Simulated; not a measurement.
# Converging the field response of a KCl (001) film, part 2 of 2

Aim: a convergence study of the equivalent conductor thickness of a KCl (001) film, with the cost of each setting.

Plane-wave DFT, PBE, built-in PAW (the session's first sound run).

So far, equivalent conductor thickness p/(ε₀AE) (Å): step 2 (run, setting first choice) 9.16; step 15 (single point, box 30.6 Å (run 4)) 9.17; step 16 (run, box 30.6 Å (run 7)) 9.16; step 17 (single point, box 30.6 Å (run 5)) 9.16; step 18 (run, box 30.6 Å (run 8)) 9.16.

**19. Single point, box 30.6 Å (run 6)**

This step: plane-wave DFT, LDA, built-in PAW.

Contents of input.yaml:

```yaml
crystal:
  lattice:
    - [4.44770165, 0.0, 0.0]
    - [0.0, 4.44770165, 0.0]
    - [0.0, 0.0, 30.58]
  atoms:
    - { symbol: K, position: [0.5, 0.5, 0.2943100065] }
    - { symbol: Cl, position: [0.0, 0.0, 0.2943100065] }
    - { symbol: K, position: [0.0, 0.0, 0.3971550033] }
    - { symbol: Cl, position: [0.5, 0.5, 0.3971550033] }
    - { symbol: K, position: [0.5, 0.5, 0.5] }
    - { symbol: Cl, position: [0.0, 0.0, 0.5] }
    - { symbol: K, position: [0.0, 0.0, 0.6028449967] }
    - { symbol: Cl, position: [0.5, 0.5, 0.6028449967] }
    - { symbol: K, position: [0.5, 0.5, 0.7056899935] }
    - { symbol: Cl, position: [0.0, 0.0, 0.7056899935] }
kpoints:
  mp_grid: { grid: [6, 6, 1] }
hamiltonian:
  xc: lda
scf:
  occupations: { method: fixed }
  convergence: { dr2_threshold: 1.0e-10 }
efield:
  axis: 3
  dipole_correction: true
  ramp_position: 0.97
  ramp_width: 0.06
  amplitude: 0.1
output:
  write_potential: true
  write_density: true
  volumetric_format: npy
```

Launch:

```bash
dft run input.yaml --threads 4 --pin off --max-ram 6144MiB --backend cpu --events-out ev --progress --plain --runs-dir out
```

Elapsed: 7.2 s, on 4 threads of Intel Xeon Platinum 8375C at 2.90GHz (Ice Lake), shared host; peak memory 1.1 GiB; 27 s of CPU time.

The dipole corresponds to a conductor 9.337 Å thick, +1.91 % from the first choice, at 0.62 times its CPU time.

**20. Run, box 30.6 Å (run 9)**

This step: plane-wave DFT, r2SCAN, built-in PAW.

Changes to input.yaml since step 19:

```diff
@@ -19,3 +19,3 @@
 hamiltonian:
-  xc: lda
+  xc: r2scan
 scf:
```

The job ended after 17 s (4 threads; peak memory 2.2 GiB; 66 s of CPU time).

The dipole corresponds to a conductor 8.916 Å thick, -2.68 % from the first choice, at 1.5 times its CPU time.

**21. Run, box 30.6 Å (run 10)**

This step: plane-wave DFT, PBE, norm-conserving.

Changes to input.yaml since step 20:

```diff
@@ -19,3 +19,4 @@
 hamiltonian:
-  xc: r2scan
+  xc: pbe
+  pseudopotentials: { kind: nc }
 scf:
```

Elapsed: 25 s, on 4 threads; peak memory 2.4 GiB.

The dipole corresponds to a conductor 9.164 Å thick, +0.03 % from the first choice, at 2.2 times its CPU time.

**22. Run, box 30.6 Å (run 11)**

This step: plane-wave DFT, PBE, JTH PAW.

Changes to input.yaml since step 21:

```diff
@@ -20,3 +20,3 @@
   xc: pbe
-  pseudopotentials: { kind: nc }
+  pseudopotentials: { kind: paw, source: jth }
 scf:
```

Run time: 28 s. Hardware: 4 threads; peak memory 2.8 GiB; 1.8 min of CPU time.

The dipole corresponds to a conductor 9.155 Å thick, -0.07 % from the first choice, at 2.4 times its CPU time.

**23. Comparing the runs**

Times are for 4 threads of Intel Xeon Platinum 8375C at 2.90GHz (Ice Lake), shared host. Results by setting:

```
no.                        setting  equivalent conductor thickness p/(ε₀AE) (Å)   time  memory (GiB)
  1                   first choice                                        9.161   16 s           1.1
  2                  cutoff 250 eV                                        9.155  6.2 s          0.67
  3                  cutoff 330 eV                                        9.161  8.9 s          0.84
  4                  cutoff 600 eV                                        9.162   22 s           1.6
  5                       mesh 1x1                                        9.882  1.6 s          0.52
  6                       mesh 2x2                                        9.185    2 s          0.81
  7                       mesh 3x3                                        9.162    3 s          0.79
  8                     mesh 12x12                                        9.161   21 s           1.6
  9                    vacuum 10 Å                                        9.155  5.4 s          0.87
 10                    vacuum 14 Å                                        9.161  6.5 s          0.98
 11                    vacuum 26 Å                                        9.160  9.8 s           1.3
 12                field 0.005 V/Å                                        9.161  7.4 s           1.1
 13                 field 0.03 V/Å                                        9.161  7.1 s           1.1
 14                  field 0.3 V/Å                                        9.168  7.9 s           1.1
 15         SCF threshold 1e-04 eV                                        9.162  6.7 s           1.1
 16         SCF threshold 1e-06 eV                                        9.164  6.6 s           1.1
 17         SCF threshold 1e-08 eV                                        9.162  6.9 s           1.1
 18       LDA, built-in PAW (420 eV)                                        9.337  7.2 s           1.1
 19    r2SCAN, built-in PAW (500 eV)                                        8.916   17 s           2.2
 20  PBE, norm-conserving (850 eV)                                        9.164   25 s           2.4
 21          PBE, JTH PAW (930 eV)                                        9.155   28 s           2.8
```

**24. Outcome**

```json
{
  "equivalent conductor thickness, first choice": "9.161 Å",
  "equivalent conductor thickness, cutoff 600 eV": "9.162 Å",
  "equivalent conductor thickness, mesh 1x1": "9.882 Å",
  "equivalent conductor thickness, vacuum 26 Å": "9.160 Å",
  "equivalent conductor thickness, LDA, built-in PAW (420 eV)": "9.337 Å",
  "equivalent conductor thickness, r2SCAN, built-in PAW (500 eV)": "8.916 Å"
}
```

What this shows: The first choice gives 9.16 Å. Numerical settings off by more than 1 % against it: mesh 1x1 (+7.9 %). The cheapest single change that stays within 0.5 % is mesh 2x2, at 16 % of the CPU time. Functionals and files move it by +1.9 % (LDA, built-in PAW (420 eV)), -2.7 % (r2SCAN, built-in PAW (500 eV)), under 0.1 % (PBE, norm-conserving (850 eV)) and -0.1 % (PBE, JTH PAW (930 eV)). The film is symmetric and its atoms are held, so the dipole is the electronic response to the field alone. Times of a few seconds on a shared host rank the settings only roughly. In 1 run of the series (vacuum 10 Å) the program warns that electrons reach the sawtooth's ramp, which makes dipole and work function less sure.

[Logs are printed without paths, hosts, clocks, repeated set-up lines and the standing remarks that a program may print on its own settings, such as how far it seeks lower states.]

[Hosts, paths, dates, database ids (printed as entryN), source tags and the programs' standing remarks are cut or masked in the printed files.]

[Maps of the electrostatic potential energy from the program leave out the sawtooth potential of an applied field or a dipole correction, so their vacuum need not be flat; planar profiles and work functions include it.]
